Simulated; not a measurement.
# From PBE to G0W0: SnS (puckered layers in the stacking of the orthorhombic crystal)

Aim: the quasiparticle gap of SnS (puckered layers in the stacking of the orthorhombic crystal), starting from PBE.

Main program and level: unnamed code; PBE, then G0W0 on it, plane waves, PAW.

## Step 1: The starting structure

The cell holds 8 atoms: 4 Sn and 4 S. Cell: a = 4.277 Å, b = 4.028 Å, c = 40.100 Å, α = 90.0°, β = 90.0°, γ = 90.0°. Regions: layer 1, 4 atoms (2 Sn and 2 S); layer 2, 4 atoms (2 Sn and 2 S). Vacuum lies along c.

The structure was relaxed with PBE-D3(BJ). The runs that relaxed it are not among those shown. The default PAW set here is soft_2. Its files were made with PBE. The Coulomb interaction is cut off across the vacuum.

## Step 2: The PBE band structure

Levels along a band path and on the mesh show where this functional puts the band edges.

This step: DFT, PBE, plane waves, PAW.

The input, input.yaml:

```yaml
crystal:
  lattice:
    - [4.2770633389, 0.0, 0.0]
    - [0.0, 4.027955396, 0.0]
    - [0.0, 0.0, 40.1]
  atoms:
    - { symbol: Sn, position: [0.1001419708, 0.25, 0.394526042] }
    - { symbol: Sn, position: [0.6049063369, 0.75, 0.4670840176] }
    - { symbol: S, position: [0.5171980031, 0.75, 0.4024525329] }
    - { symbol: S, position: [0.0182043658, 0.25, 0.4589668621] }
    - { symbol: Sn, position: [0.8998580292, 0.75, 0.605473958] }
    - { symbol: Sn, position: [0.3950936631, 0.25, 0.5329159824] }
    - { symbol: S, position: [0.4828019969, 0.25, 0.5975474671] }
    - { symbol: S, position: [0.9817956342, 0.75, 0.5410331379] }
  periodic: [true, true, false]
kpoints:
  mp_grid: { grid: [4, 6, 1] }
  band_path:
    path: [[0, 0, 0], [0.5, 0, 0], [0.5, 0.5, 0], [0, 0.5, 0], [0, 0, 0]]
    npoints: 10
hamiltonian:
  xc: pbe
scf:
  occupations: { method: fermi_dirac, width: 0.02 }
  n_extra_bands: 6
output:
  eigenvalues: true
  write_density: true
  write_potential: true
  elf: true
  volumetric_format: npy
```

On the command line:

```
dft run input.yaml --threads 3 --pin off --max-ram 92160MiB --backend cuda --events-out ev --progress --plain --runs-dir out --devices 1 --max-vram 13GiB  # rebuilt from the run's record
```

Numbers of over 12 decimals in the logs are rounded to 6 here.

The program printed:

```text
scf.n_extra_bands = 6 over 40 filled bands (N_el = 80.0): the run solves 46 bands
GPUs: using 1 of 1 available (devices: 1).
Engine: dft, x86_64-unknown-linux-gnu
Pseudopotentials: kind: paw
Pseudopotential: Sn, paw, valence charge 14, recommended cutoff 420 eV (normal), Sn.paw
Pseudopotential: S, paw, valence charge 6, recommended cutoff 420 eV (normal), S.paw
Functional definition: PBE
  parameter kappa = 0.804
  parameter beta = 0.066725
  exchange = pbe_x(kappa = kappa, mu = beta*pi^2/3)
  correlation = pbe_c(beta = beta)
device memory: the entry about to start is reckoned to put 6.2 GiB on a device that reports 40.9 GiB free (of which the cap on the GPU budget leaves the run 13.0 GiB)
GPU FFT provider: cuFFT
GPU libraries: cuBLAS 13.8.2, cuFFT 12.4.0, cuSOLVER 12.3.4
Crystal: 8 atoms, lattice volume = 690.836 Å³
Basis set: ecut = 420 eV, 13477 PW (Γ)
Bands: 46, of which v1, the nominal top of the filled ones, is band 40 counted from 1 (39 counted from 0)
Symmetry: 4 space group operations
Space group: P21/m (ITA 11), of the structure as read, at distance tolerance 8.8e-5 Å
k-points: 12 of 24
Non-local potential: Sn, projectors of the file, l = 0: 2, l = 1: 2, l = 2: 2, l = 3: 2
Non-local potential: S, projectors of the file, l = 0: 2, l = 1: 2, l = 2: 2
PAW form: soft (Blöchl's): semilocal exchange-correlation on the pseudo side does not see the compensation charge
PAW one-centre angular grid: Sn, 590 points (default); XC on 64 Gauss nodes
PAW one-centre angular grid: S, 110 points (default); XC on 64 Gauss nodes
Initial density: superposition of atomic densities (neutral atoms: chi_scale 0, normalization atom), corrected by the library's trained network
Initial wavefunctions: pseudopotential atomic-orbital guess
GPU buffer pool allocated for 218700 grid points (all kernels)
GPU transforms: local potential and band sums: pruned to the plane-wave sphere, on 30×27×270
Functional: x = pbe(κ = 0.804, μ = 0.219515), c = pbe(β = 0.066725)
SCF iter   1: F=—  HF=-27708.540019 eV  |F-HF|=—  |Δ(HF+E_count)|=         —  Δρ=9.47e-4  dr2=1.66e-2  ethr=1.77e-3  ⟨swp⟩=14.1  Hψ=3323  notcnv=0
preconditioner: auto → Resta (q_TF=auto, 1.905 Å⁻¹)  ε∞=1.6  [insulator: Δε(μ)=1.082 eV  Ē_g=15.834 eV  σ=0.020 eV  W_gap=1.00  n_scr=80 (ndim 8)  ℏωp=12.6 eV  f_vac=0.690  D(μ)=0.00/eV (n_scr^D=0)  ε∞_Penn≈1.6  vacuum switching on, ρ_ref=1.8e-2 e/Å³]
SCF iter   2: F=—  HF=-27708.539834 eV  |F-HF|=—  |Δ(HF+E_count)|=   1.85e-4  Δρ=5.66e-4  dr2=2.12e-2  ethr=2.08e-5  ⟨swp⟩=5.4  Hψ=1681  notcnv=0  defer=20
SCF iter   3: F=—  HF=-27708.537883 eV  |F-HF|=—  |Δ(HF+E_count)|=   1.95e-3  Δρ=3.20e-4  dr2=2.96e-3  ethr=2.08e-5  ⟨swp⟩=3.5  Hψ=760  notcnv=0  defer=20
SCF iter   4: F=—  HF=-27708.537911 eV  |F-HF|=—  |Δ(HF+E_count)|=   2.78e-5  Δρ=1.48e-4  dr2=1.67e-4  ethr=3.70e-6  ⟨swp⟩=3.2  Hψ=782  notcnv=0  defer=20
SCF iter   5: F=—  HF=-27708.537955 eV  |F-HF|=—  |Δ(HF+E_count)|=   4.40e-5  Δρ=5.51e-5  dr2=2.26e-5  ethr=2.09e-7  ⟨swp⟩=3.2  Hψ=1187  notcnv=0  defer=20
SCF iter   6: F=—  HF=-27708.538430 eV  |F-HF|=—  |Δ(HF+E_count)|=   4.75e-4  Δρ=1.56e-5  dr2=1.27e-6  ethr=2.82e-8  ⟨swp⟩=3.1  Hψ=1140  notcnv=0  defer=20
SCF iter   7: F=-27708.538432 eV  HF=-27708.538432 eV  |F-HF|=6.86e-8  |Δ(HF+E_count)|=   1.79e-6  Δρ=3.78e-6  dr2=8.54e-8  ethr=1.25e-10  ⟨swp⟩=13.6  Hψ=2923  notcnv=0
SCF 1 converged in 7 iterations: F = -27708.538432 eV  dr2 = 8.54e-8
  greatest PAW one-centre occupation: 0.992 electrons in one spin orbital (limit 2), on the Sn atom at site 4 (counted from 0), in its partial waves of l = 2
device memory: the entry about to start is reckoned to put 4.7 GiB on a device that reports 41.0 GiB free (of which the cap on the GPU budget leaves the run 13.0 GiB)
NSCF: frozen V_eff on 41 k-points
WARN: The output density's exchange-correlation potential varies sharply where the density is thin. Do not read a vacuum level from v_tot or v_xc, or from such a field of the output density. On a cell that repeats whose density bears no net charge and no dipole along the vacuum's axis use v_es (v_loc + v_h of the components); under efield.dipole_correction with no amplitude use v_es + v_field, which holds any externa [...]
SCF converged after 7 iterations
Free energy (F): -27708.538432 eV
Harris-Foulkes:  -27708.538432 eV  (|F-HF|=6.86e-8)
Internal energy: -27708.538432 eV  (E = F + TS)
E sigma→0 (E₀):  -27708.538432 eV
Fermi energy:    -3.831065 eV
--- Per-component energies (eV) ---
  E_band       = -1409.921272
  E_kinetic    = 1167.019803
  E_local      = -220055.778237  (includes V_loc(G=0)·N_el)
  E_nonlocal   = -16.528472
  E_hartree    = 109826.299953
  E_xc         = -1920.437416
  E_vxc        = -734.597369  (∫ρ·V_xc dr)
  E_paw        = -18935.366057  (= ΣΔE_a)
  E_vpaw       = -1422.644900  (= ΣTr[D̂ρ^β])
  E_aug_tail   = 0.000005  (compensation charges beyond the density's cutoff)
  E_ewald      = 102226.251990
  E_smearing   = -0.000000  (= −TS)
  E_closure    = -0.000000  (closes the sum)
  Σ components = -27708.538432   (vs F -27708.538432, Δ=0.00e0)
--- Band table (eV; the first three rows and the last of 12) ---
  k-point 0: bands = [... 36 lower, -6.3124, -6.2928, -4.9178, -4.7991, -3.1772, -1.8211 (-1.8211°), -1.3694 (-1.3694°), -1.2915 (-1.2915°), ... 2 higher]
  k-point 1: bands = [... 36 lower, -6.0517, -5.7182, -4.9587, -4.8701, -2.9492, -1.9751, -1.6667 (-1.6666°), -1.1573, ... 2 higher]
  k-point 2: bands = [... 36 lower, -5.6238, -5.3810, -5.0702, -4.7163, -3.2816, -2.5833, -2.2541, -2.0096, ... 2 higher]
  k-point 11: bands = [... 36 lower, -6.3722, -6.3722, -5.8810, -5.8810, -1.3391, -1.3391, -1.3007, -1.3007, ... 2 higher]
  ° read free of the cell's end (the report's vacuum.weakly_bound_levels)
```

The job ended after 8.8 s (1 × NVIDIA H100 80GB HBM3 (shared by 6 runs) with 3 threads of AMD EPYC 7R13 (Zen 3), shared host; peak memory 1.2 GiB; 20 s of CPU time).

Numbers from this step:

* filled bands: 40
* gap: 1.059 eV
* valence top at: X
* conduction bottom at: k = (0.000, 0.350, 0.000)
* least direct gap: 1.395 eV
* cell height: 40.1 Å
* thickness between outer atoms: 8.459 Å
* ionisation potential (top face): 4.367 eV
* electron affinity (top face): 3.307 eV

Over mesh and path the gap is 1.059 eV, from k = (0.500, 0.000, 0.000) to k = (0.000, 0.350, 0.000). The least direct gap found is 1.395 eV, at k = (0.450, 0.000, 0.000). On the 4×6×1 mesh alone the same run gives 1.085 eV, so that mesh misses an edge of PBE: 1.085 − 1.059 = +0.026 eV. The program's warnings for this run: xc potential rough in thin density.

Electronic bands along the path, in eV, zero at the top of the highest nominally filled band:

```csv
point,band 37,band 38,band 39,band 40,band 41,band 42,band 43,band 44
Γ,-1.95,-1.93,-0.55,-0.43,1.19,2.55,3.00,3.08
halfway,-1.13,-0.97,-0.66,-0.60,1.67,1.92,2.38,2.71
X,-0.87,-0.54,-0.51,0.00,1.48,1.65,1.78,1.93
halfway,-1.73,-1.46,-1.27,-1.11,2.08,2.22,3.02,3.23
S,-2.01,-2.01,-1.51,-1.51,3.03,3.03,3.07,3.07
halfway,-1.88,-1.88,-1.19,-1.19,1.98,1.98,2.95,2.95
Y,-1.03,-1.03,-0.70,-0.70,1.46,1.46,1.75,1.75
halfway,-1.45,-1.07,-0.66,-0.47,1.59,1.67,2.53,2.80
Γ,-1.95,-1.93,-0.55,-0.43,1.19,2.55,3.00,3.08
```

Valence density in the ca plane at fractional y = 0.250, with atoms of Sn and S within 0.2 Å of it. It is the smooth field of the valence electrons, not physical close to the nuclei.

Values in units of 1e0 e/Å³, 6 rows by 16 columns, each cell a mean:
```
0.0 0.0 0.0 0.0 0.0 0.0 0.1 0.6 0.7 0.4 0.9 0.5 0.0 0.0 0.0 0.1
0.0 0.0 0.0 0.0 0.0 0.0 0.0 0.1 0.1 0.1 0.3 0.1 0.1 0.1 0.1 0.3
0.0 0.0 0.0 0.0 0.0 0.0 0.0 0.0 0.1 0.0 0.1 0.1 0.3 2.1 0.5 0.8
0.0 0.0 0.0 0.0 0.0 0.0 0.0 0.2 0.2 0.1 0.1 0.1 0.8 9.3 1.3 0.8
0.0 0.0 0.0 0.0 0.0 0.0 0.1 2.1 2.7 0.3 0.6 0.3 0.3 2.1 0.4 0.3
0.0 0.0 0.0 0.0 0.0 0.0 0.1 4.4 5.8 0.6 0.8 0.6 0.1 0.1 0.1 0.1
```
Columns run along c (16.0 Å, from fractional 0.20 to 0.60 of the cell), rows up along a (4.3 Å). Atoms in or near the plane, at fractional coordinates: Sn at (0.39, 0.10), S at (0.46, 0.02), Sn at (0.53, 0.40), S at (0.60, 0.48).

ELF in the ca plane at fractional y = 0.250, with atoms of Sn and S within 0.2 Å of it. It is the smooth field of the valence electrons, not physical close to the nuclei.

Ten even steps from '0' (0.00) to '9' (0.88), each cell a mean:
```
00000000000001368996533335895489620000000000
00000000000000024787644323689997400000000023
00000000000000000133432111367764101232111367
00000000000000000000000000023321025544323689
00000000000000000000000000000000146533334896
00000000000000000000111100000000155300134893
00000000000000000123322110012211144200024897
00000000000000023565433321367873134310223689
00000000000000257875310223699998313333322357
00000000000001479985200124896699621222210012
00000000000001479985300135982069720011100000
```
Columns run along c (16.0 Å, from fractional 0.20 to 0.60 of the cell), rows up along a (4.3 Å). Atoms in or near the plane, at fractional coordinates: Sn at (0.39, 0.10), S at (0.46, 0.02), Sn at (0.53, 0.40), S at (0.60, 0.48).

[end of part 1 of 2]

[Paths, hosts, dates, memory and timing lines, banners, echoed tables and standing remarks are left out of the program output.]

[Logs are printed without paths, hosts, clocks, repeated set-up lines and the standing remarks that a program may print on its own settings, such as how far it seeks lower states.]

[Runs of the session that timed out or met a known fault of the program may be left out.]

[Cells called generated may have been cut or substituted from an entry of the Crystallography Open Database or the Materials Project.]

[Hosts, paths, dates, database ids (printed as entryN), source tags and the programs' standing remarks are cut or masked in the printed files.]
